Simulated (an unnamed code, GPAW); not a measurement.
# Geometry or basis: what sets the conductance of pentane-1,5-dithiol between two Al chains, part 2 of 4

Aim: the conductance of pentane-1,5-dithiol between two Al chains after relaxation, and whether geometry, basis or functional moves it most.

GPAW 26.7.0 and the unnamed code; unnamed-code plane waves; relaxation of the junction with the lead ends held; PAW set soft_1 (the session's first sound run).

So far. Step 2 (Relaxation): The relaxation lowered the energy of the cell by 2.50 eV.

## (3) Plane waves, PBE

A plane-wave run comes first: its basis does not favour the atoms, so it serves as the reference for the orbital bases.

This step: unnamed-code plane waves; Landauer transmission by layers, zero bias; PAW set soft_1 (unnamed code).

File input.yaml:

```yaml
crystal:
  lattice:
    - [11.8419001527, 0.0, 0.0]
    - [0.0, 12.1652905328, 0.0]
    - [0.0, 0.0, 39.6146398081]
  atoms:
    - { symbol: Al, position: [0.5, 0.5, 0.0302918317] }
    - { symbol: Al, position: [0.5, 0.5, 0.090875495] }
    - { symbol: Al, position: [0.5, 0.5, 0.1514591583] }
    - { symbol: Al, position: [0.5, 0.5, 0.2120428216] }
    - { symbol: Al, position: [0.5, 0.5, 0.2726264849] }
    - { symbol: Al, position: [0.5142049358, 0.6500311554, 0.316285184] }
    - { symbol: Al, position: [0.4990518175, 0.4796216596, 0.352601652] }
    - { symbol: S, position: [0.4880707169, 0.3661220439, 0.3971498568] }
    - { symbol: H, position: [0.435590477, 0.5193061988, 0.4340942818] }
    - { symbol: H, position: [0.5840574544, 0.4960443153, 0.4345071538] }
    - { symbol: C, position: [0.5011957484, 0.4556842245, 0.4352345742] }
    - { symbol: C, position: [0.4888651967, 0.3866859128, 0.4674877301] }
    - { symbol: H, position: [0.4062083363, 0.3452129072, 0.4672350912] }
    - { symbol: H, position: [0.5530318668, 0.3211672168, 0.4673741774] }
    - { symbol: H, position: [0.4362382639, 0.5211136294, 0.5000041088] }
    - { symbol: C, position: [0.5005474808, 0.4555344456, 0.4999990435] }
    - { symbol: H, position: [0.5831929833, 0.497363206, 0.499996157] }
    - { symbol: H, position: [0.5530892042, 0.3211660649, 0.5326129367] }
    - { symbol: H, position: [0.4062619222, 0.3451674665, 0.5327623737] }
    - { symbol: C, position: [0.4889041172, 0.386665048, 0.532506871] }
    - { symbol: C, position: [0.5012379371, 0.4556387332, 0.5647668139] }
    - { symbol: H, position: [0.5840831311, 0.4960413201, 0.5654850917] }
    - { symbol: H, position: [0.4356025821, 0.5192383664, 0.5659164707] }
    - { symbol: S, position: [0.4882255752, 0.3660389041, 0.6028363794] }
    - { symbol: Al, position: [0.4989366277, 0.4799178666, 0.6473010635] }
    - { symbol: Al, position: [0.5134625414, 0.6501205043, 0.6837235498] }
    - { symbol: Al, position: [0.5, 0.5, 0.7273735151] }
    - { symbol: Al, position: [0.5, 0.5, 0.7879571784] }
    - { symbol: Al, position: [0.5, 0.5, 0.8485408417] }
    - { symbol: Al, position: [0.5, 0.5, 0.909124505] }
    - { symbol: Al, position: [0.5, 0.5, 0.9697081683] }
kpoints:
  mp_grid: { grid: [1, 1, 2] }
hamiltonian:
  xc: pbe
  pseudopotentials: { kind: paw, paw: { folder: soft_1 } }
scf:
  occupations: { method: fermi_dirac, width: 0.1 }
output:
  transmission:
    leads: [[0, 1]]
    e_range: [-2, 2]
    de: 0.025
    kmesh: [1, 1]
    reduced_basis: true
  write_potential: true
  write_density: true
  volumetric_format: npy
  elf: true
```

Command:

```
$ dft run input.yaml --threads 4 --pin off --max-ram 8192MiB --backend cpu --events-out ev --progress --plain --runs-dir out
```

Numbers of over 12 decimals in the logs are rounded to 6 here.

Log:

```text
[...]
Crystal: 31 atoms, lattice volume = 5706.891 Å³
Basis set: ecut = 420 eV, 111567 PW (Γ)
Bands: 73, of which v1, the nominal top of the filled ones, is band 42 counted from 1 (41 counted from 0)
Symmetry: 1 space group operations
[...]
k-points: 2
[...]
SCF iter   1: F=—  HF=-10732.443271 eV  |F-HF|=—  |Δ(HF+E_count)|=         —  Δρ=2.07e-2  dr2=3.40e1  ethr=3.10e-3  ⟨swp⟩=8.5  Hψ=925  notcnv=0
[...]
SCF iter  14: F=-10721.356429 eV  HF=-10721.356429 eV  |F-HF|=2.34e-8  |Δ(HF+E_count)|=   2.21e-8  Δρ=5.72e-7  dr2=4.07e-8  ethr=1.19e-10  ⟨swp⟩=30.0  Hψ=1040  notcnv=0
SCF 1 converged in 14 iterations: F = -10721.356429 eV  dr2 = 4.07e-8
[...]
transmission: 5 of 49 steps passed
transmission: 10 of 49 steps passed
[...]
transmission: 49 of 49 steps passed
WARN: The output density's exchange-correlation potential varies sharply where the density is thin. Do not read a vacuum level from v_tot or v_xc, or from such a field of the output density. On a cell that repeats whose density bears no net charge and no dipole along the vacuum's axis use v_es (v_loc + v_h of the components); under efield.dipole_correction with no amplitude use v_es + v_field, which holds any externa [...]
SCF converged after 14 iterations
Free energy (F): -10721.356429 eV
[...]
Internal energy: -10720.802191 eV  (E = F + TS)
E sigma→0 (E₀):  -10721.079310 eV
Entropy (-TS):   -0.554238 eV (-17.879 meV/atom)
Fermi energy:    -3.416240 eV
[...]
--- Band table (eV) ---
  k-point 0: bands = [... 38 lower, -3.7415, -3.6974, -3.5544, -3.5516, -3.3295, -3.2776, -3.0389, -2.9240, ... 27 higher]
  k-point 1: bands = [... 38 lower, -3.7413, -3.6972, -3.5551, -3.5519, -3.3292, -3.2768, -3.0393, -2.9245, ... 27 higher]
--- Transmission ---
  basis      : 1267 plane waves across, 49 finite elements along
  points     : 1, standing for a mesh of 1 x 1
  filling    : by the input's occupations and mesh, since the crystals that have channels conduct as metals do. If one of these is a semiconductor, that mesh has misplaced its level
  energies   : 161 from -2.000000 to 2.000000 eV about the Fermi level, 0.025000 eV apart; the leads are filled to 0.000000 eV, and channels, transmission and decay are at 0.000000 eV
  crystal 0  : Al1, at the sites [0, 1], period 2.4000 Å, over 24.00 Å; its Hamiltonian steps by up to 26.9 meV: too much for a lead, lay more layers or, if its atoms are ordered, name the step of that order
    offset         : up to 0.0000 Å between an atom of the period and one for which it stands
    filled         : 21.2 meV over the level at which it is neutral
    channels       : 2.000000e0 a spin
    conductance    : 1.0757e14 S/m² at 300 K; may be off by some 0.0 % by where its bands' edges are placed, 0.0 % from the distance to neutral
  junction   : crystal 0 to crystal 0, 0.70 to 37.91 Å
    transmission   : 2.983379e-5 a spin
    conductance    : 1.5862e9 S/m² at 300 K (1.5862e9 on every other energy)
    error estimate : 0.0 % from the energy spacing and 0.0 % from band edges of the leads and from resonances (wavevectors taken as independent; lower de), 6.3 % from the steps of its leads' Hamiltonians or their offsets (lay more layers), 2.1 % from the distance to neutral
    resistance     : 6.3045e2 Ω µm² beyond half of each lead's own
```

Run time: 3.6 h. Hardware: 4 threads of Arm Neoverse V2, shared host; peak memory 6.8 GiB; 13 h of CPU time.

The column dr2 measures how far the density is from self-consistency, as an energy; F and HF (Harris–Foulkes) agree once it is small.

Numbers from this step:

| Property | Result |
| --- | --- |
| lead level | 0 eV from the Fermi level |
| transmission at the Fermi level (one spin) | 2.98e-5 |
| open channels of the lead at the Fermi level (one spin) | 2 |
| step of the potential along the lead | 26.9 meV |
| offset of the lead | 0 Å |
| filling of the lead less its bulk value, in size | 21.2 meV |
| conductance | 2.95e-5 G₀ |

One spin. The transmission, zone mean by energy, zero at the Fermi level:

```tsv
energy (eV)	transmission, zone mean
-2.000	1.1e-4
-1.900	1.5e-7
-1.800	1.4e-8
-1.700	4.8e-6
-1.600	1.7e-4
-1.500	0.827
-1.400	0.00149
-1.300	2.1e-5
-1.200	0
-1.100	0
-1.000	0
-0.900	0
-0.800	0
-0.700	0
-0.600	0
-0.500	0
-0.400	3.4e-7
-0.300	1.8e-5
-0.200	2.8e-5
-0.100	3.1e-5
0.000	3.0e-5
0.100	2.5e-5
0.200	1.9e-5
0.300	1.4e-5
0.400	8.7e-6
0.500	4.6e-6
0.600	2.1e-6
0.700	1.7e-6
0.800	2.2e-6
0.900	1.6e-6
1.000	6.3e-5
1.100	9.1e-4
1.200	0.0107
1.300	0.111
1.400	0.333
1.500	0.202
1.600	0.0830
1.700	0.0397
1.800	0.0228
1.900	0.0150
2.000	0.0108
```

One spin. Table of open channels, zone mean by energy, zero at the Fermi level:

energy (eV), open channels, zone mean and a bar:
```
   -2.000       1.00 ##########
   -1.800       1.00 ##########
   -1.600       1.00 ##########
   -1.400       1.00 ##########
   -1.200       0.00 
   -1.000       0.00 
   -0.800       0.00 
   -0.600       0.00 
   -0.400       2.00 ####################
   -0.200       2.00 ####################
    0.000       2.00 ####################
    0.200       2.00 ####################
    0.400       2.00 ####################
    0.600       2.00 ####################
    0.800       2.00 ####################
    1.000       3.00 ##############################
    1.200       3.00 ##############################
    1.400       3.00 ##############################
    1.600       3.00 ##############################
    1.800       3.00 ##############################
    2.000       3.00 ##############################
```

Crystal 0, spin -, k parallel (0, 0); distinct values, listed up to 1.5 1/Å. The Im kz of the slowest decaying states by energy, zero at the Fermi level:

```tsv
energy (eV)	decay 1 (Å⁻¹)	decay 2 (Å⁻¹)	decay 3 (Å⁻¹)	decay 4 (Å⁻¹)
-2.0000	0.669	0.671	1.18	1.27
-1.7500	0.615	0.616	1.15	1.24
-1.5000	0.554	0.556	1.12	1.22
-1.2500	0.0103	0.487	0.489	1.09
-1.0000	0.0801	0.408	0.411	1.06
-0.7500	0.104	0.311	0.314	1.03
-0.5000	0.117	0.162	0.168	0.999
-0.2500	0.121	0.965	1.07	1.11
0.0000	0.119	0.931	1.04	1.08
0.2500	0.110	0.895	1.01	1.05
0.5000	0.0934	0.857	0.976	1.01
0.7500	0.0626	0.818	0.942	0.980
1.0000	0.777	0.906	0.946	0.985
1.2500	0.733	0.869	0.911	0.951
1.5000	0.687	0.831	0.874	0.915
1.7500	0.637	0.790	0.836	0.878
2.0000	0.583	0.747	0.795	0.840
```

Crystal 0, spin -, k parallel (0, 0). The Re kz of states that move upwards by energy, zero at the Fermi level:

```tsv
energy (eV)	channel 1 (Å⁻¹)	channel 2 (Å⁻¹)	channel 3 (Å⁻¹)
-2.000	1.13	-	-
-1.900	1.15	-	-
-1.800	1.16	-	-
-1.700	1.18	-	-
-1.600	1.20	-	-
-1.500	1.22	-	-
-1.400	1.24	-	-
-1.300	1.27	-	-
-1.200	-	-	-
-1.100	-	-	-
-1.000	-	-	-
-0.900	-	-	-
-0.800	-	-	-
-0.700	-	-	-
-0.600	-	-	-
-0.500	-	-	-
-0.400	0.00683	0.0431	-
-0.300	0.168	0.173	-
-0.200	0.237	0.241	-
-0.100	0.291	0.294	-
0.000	0.335	0.338	-
0.100	0.375	0.377	-
0.200	0.411	0.413	-
0.300	0.444	0.446	-
0.400	0.474	0.476	-
0.500	0.503	0.505	-
0.600	0.530	0.532	-
0.700	0.556	0.558	-
0.800	0.581	0.583	-
0.900	0.605	0.606	-
1.000	-1.26	0.628	0.629
1.100	-1.24	0.650	0.651
1.200	-1.22	0.671	0.672
1.300	-1.20	0.692	0.693
1.400	-1.19	0.712	0.713
1.500	-1.17	0.731	0.733
1.600	-1.16	0.750	0.752
1.700	-1.15	0.769	0.770
1.800	-1.13	0.787	0.788
1.900	-1.12	0.805	0.806
2.000	-1.11	0.822	0.823
```

The electrostatic potential energy of an electron (with the applied field's), less the Fermi level, planar mean oscillates, so the rows of the table below give means over windows of 2 Å about each position, cut where the curve ends. Its first 14 maxima inside the range that stand out by 2 % of the span (Å: eV): 2.3: 4.02, 4.8: 4.02, 7.2: 3.98, 9.5: 3.95, 11.6: 3.58, 15.0: 3.68, 16.6: 3.66, 17.9: 3.53, 19.2: 3.49, 20.4: 3.49, 21.7: 3.53, 23.0: 3.66, 24.6: 3.67, 28.0: 3.58. Its first 14 minima: 0.9: 3.65, 3.4: 3.65, 6.3: 3.63, 8.7: 3.59, 11.3: 3.53, 13.2: 3.26, 15.7: 3.33, 17.2: 3.06, 18.5: 2.98, 19.8: 2.96, 21.1: 2.98, 22.4: 3.06, 23.9: 3.33, 26.4: 3.27.

Electrostatic potential energy of an electron (with the applied field's), less the Fermi level, planar mean against z; means over each step:

z (Å), electrostatic potential energy of an electron (with the applied field's), less the Fermi level, planar mean (eV) and a bar from the least value:
```
        0       3.82 ##############################
        2       3.82 ##############################
        4       3.78 ############################
        6       3.73 ##########################
        8       3.72 #########################
       10       3.75 ##########################
       12       3.51 ##############
       14       3.45 ###########
       16       3.46 ############
       18       3.23 
       20       3.26 ##
       22       3.28 ##
       24       3.50 #############
       26       3.41 #########
       28       3.55 ################
       30       3.75 ###########################
       32       3.77 ###########################
       34       3.76 ###########################
       36       3.75 ##########################
       38       3.78 ############################
```

The valence density, planar mean oscillates, so the rows of the table below give means over windows of 1 Å about each position, cut where the curve ends. Its first 14 maxima inside the range that stand out by 2 % of the span (Å: e/Å³): 2.3: 0.00990, 4.7: 0.00992, 7.0: 0.00990, 9.4: 0.00976, 11.7: 0.0143, 13.2: 0.0143, 15.6: 0.0280, 17.2: 0.0392, 18.5: 0.0395, 19.8: 0.0395, 21.1: 0.0395, 22.4: 0.0392, 24.1: 0.0280, 26.4: 0.0143. Its first 14 minima: 1.2: 0.00707, 3.5: 0.00712, 6.0: 0.00715, 8.4: 0.00705, 10.4: 0.00832, 12.5: 0.0120, 14.1: 0.0105, 16.6: 0.0233, 17.9: 0.0256, 19.2: 0.0259, 20.4: 0.0259, 21.7: 0.0256, 23.0: 0.0233, 25.5: 0.0105.

The valence density, planar mean by z; means over each step:

```tsv
z (Å)	valence density, planar mean (e/Å³)
0	0.00971
1	0.00774
2	0.00923
3	0.00869
4	0.00823
5	0.00957
6	0.00764
7	0.00961
8	0.00804
9	0.00876
10	0.00911
11	0.0105
12	0.0133
13	0.0134
14	0.0114
15	0.0203
16	0.0262
17	0.0321
18	0.0307
19	0.0310
20	0.0332
21	0.0336
22	0.0316
23	0.0273
24	0.0269
25	0.0144
26	0.0126
27	0.0127
28	0.0133
29	0.00901
30	0.00953
31	0.00780
32	0.00905
33	0.00886
34	0.00814
35	0.00965
36	0.00759
37	0.00955
38	0.00822
39	0.00862
```

ELF in the cb plane at fractional x = 0.499, with atoms of Al and S and C within 0.2 Å of it. It is the smooth field of the valence electrons, not physical close to the nuclei.

Values, 13 rows by 16 columns, each cell a mean:
```
0.00 0.00 0.00 0.00 0.00 0.00 0.00 0.00 0.00 0.00 0.02 0.05 0.06 0.02 0.00 0.00
0.01 0.00 0.00 0.00 0.00 0.00 0.00 0.00 0.00 0.04 0.21 0.46 0.48 0.22 0.02 0.00
0.06 0.00 0.00 0.00 0.00 0.00 0.00 0.00 0.01 0.15 0.58 0.88 0.89 0.63 0.09 0.00
0.14 0.00 0.00 0.00 0.00 0.00 0.00 0.00 0.02 0.31 0.78 0.92 0.90 0.82 0.17 0.03
0.19 0.01 0.03 0.00 0.04 0.02 0.01 0.03 0.01 0.46 0.86 0.59 0.50 0.85 0.27 0.27
0.14 0.19 0.34 0.04 0.36 0.20 0.11 0.38 0.06 0.42 0.90 0.75 0.62 0.72 0.50 0.71
0.36 0.44 0.47 0.28 0.48 0.43 0.36 0.48 0.32 0.47 0.31 0.68 0.76 0.44 0.58 0.71
0.60 0.73 0.64 0.55 0.64 0.71 0.65 0.57 0.63 0.78 0.43 0.72 0.80 0.65 0.69 0.77
0.53 0.63 0.27 0.64 0.28 0.48 0.56 0.29 0.61 0.63 0.26 0.25 0.42 0.30 0.25 0.32
0.79 0.60 0.08 0.44 0.09 0.26 0.32 0.15 0.80 0.62 0.07 0.01 0.06 0.03 0.03 0.05
0.26 0.18 0.01 0.04 0.01 0.02 0.02 0.03 0.27 0.17 0.01 0.00 0.00 0.00 0.00 0.01
0.02 0.01 0.00 0.00 0.00 0.00 0.00 0.00 0.02 0.01 0.00 0.00 0.00 0.00 0.00 0.00
0.00 0.00 0.00 0.00 0.00 0.00 0.00 0.00 0.00 0.00 0.00 0.00 0.00 0.00 0.00 0.00
```
Columns run along c (16.0 Å, from fractional 0.38 to 0.79 of the cell), rows up along b (12.2 Å). Atoms in or near the plane, at fractional coordinates: S at (0.40, 0.37), C at (0.44, 0.46), C at (0.47, 0.39), C at (0.50, 0.46), C at (0.53, 0.39), C at (0.56, 0.46), S at (0.60, 0.37), Al at (0.65, 0.48), Al at (0.68, 0.65), Al at (0.73, 0.50).

Valence density in the cb plane at fractional x = 0.499, with atoms of Al and S and C within 0.2 Å of it. It is the smooth field of the valence electrons, not physical close to the nuclei.

Ten steps, logarithmic in the rise over the least value, from '0' (0.0 e/Å³) to '9' (1.7 e/Å³), each cell a mean:
```
00000000000000000000000000000000000000000000
00000000000000000000000000000000000000000000
00000000000000000000000000000000000000000000
00000000000000000000000000000000000000000000
00000000111211100000000000000000000000000000
00000001233333211000000000000000000000000000
00000012345554432100000000000000000000000000
11001123455445543110000000000000000000000000
22222234555345553211000000000000000000000000
44444445665556654321101222110122211011221101
45555545666556665432123455422345542224554311
34666533555556544444335788644578875457887533
35666544555555433566667999876799987679998766
45555544444444445678888999999999999999999888
33333333333333345789889888999988899999888988
11111111111111224688888655799865579987557888
00000000000000012468887533567643356764335788
00000000000000001235554311233321123332123455
00000000000000000012221100011100001110001222
00000000000000000000000000000000000000000000
00000000000000000000000000000000000000000000
00000000000000000000000000000000000000000000
00000000000000000000000000000000000000000000
00000000000000000000000000000000000000000000
```
Columns run along c (16.0 Å, from fractional 0.21 to 0.62 of the cell), rows up along b (12.2 Å). Atoms in or near the plane, at fractional coordinates: Al at (0.27, 0.50), Al at (0.32, 0.65), Al at (0.35, 0.48), S at (0.40, 0.37), C at (0.44, 0.46), C at (0.47, 0.39), C at (0.50, 0.46), C at (0.53, 0.39), C at (0.56, 0.46), S at (0.60, 0.37).

Electrostatic potential energy in the cb plane at fractional x = 0.499, with atoms of Al and S and C within 0.2 Å of it. With pseudopotentials it is smooth inside the atoms' cores, unlike the true potential.

Values in eV, 13 rows by 16 columns, each cell a mean:
```
  1   1   1   1   1   1   1   1   1   1   1   1   1   1   1   1
  1   1   1   1   1   1   1   1   1   1   1   1   1   1   1   1
  1   1   1   0  -1   0   1   1   1   0   0   0   0   0   1   1
  1   1   0  -7 -12  -3   1   1   0   0   0   0   0   0   0   1
 -1   0  -1 -13  -9  -6   0   0   0   0   0   0   0   0   0   0
-12  -6 -13 -10 -12 -10  -5  -1  -1  -1   0  -1   0  -1  -1   0
-10 -13  -6 -11  -7  -9 -13  -3 -18 -19  -4 -27  -8 -14 -23  -3
-10  -4 -11  -4  -4 -14 -15 -28 -23 -26 -30 -26 -28 -26 -24 -28
  0   0  -1   0   0  -2 -11 -35 -11  -7 -20  -2 -16 -11  -6 -34
  1   0   0   0   0   0   0  -3   0   0  -1   0   0   0   0  -2
  1   1   1   1   1   1   1   1   1   1   1   0   0   1   1   1
  1   1   1   1   1   1   1   1   1   1   1   1   1   1   1   1
  1   1   1   1   1   1   1   1   1   1   1   1   1   1   1   1
```
Columns run along c (16.0 Å, from fractional 0.21 to 0.62 of the cell; values clipped at the 3rd and 97th percentile), rows up along b (12.2 Å). Atoms in or near the plane, at fractional coordinates: Al at (0.27, 0.50), Al at (0.32, 0.65), Al at (0.35, 0.48), S at (0.40, 0.37), C at (0.44, 0.46), C at (0.47, 0.39), C at (0.50, 0.46), C at (0.53, 0.39), C at (0.56, 0.46), S at (0.60, 0.37).

The largest of the program's own error estimates on the conductance is 6.3 %. T at the Fermi level is 3.0e-5; the potential still steps by 26.9 meV from one lead period to the next, more than the program accepts for a lead, so the cell is too short for a firm reference, and the program's own error estimates apply.

(Part 2 of 4 ends here.)

[Logs are printed without paths, hosts, clocks, repeated set-up lines and the standing remarks that a program may print on its own settings, such as how far it seeks lower states.]

[Hosts, paths, dates, database ids (printed as entryN), source tags and the programs' standing remarks are cut or masked in the printed files.]
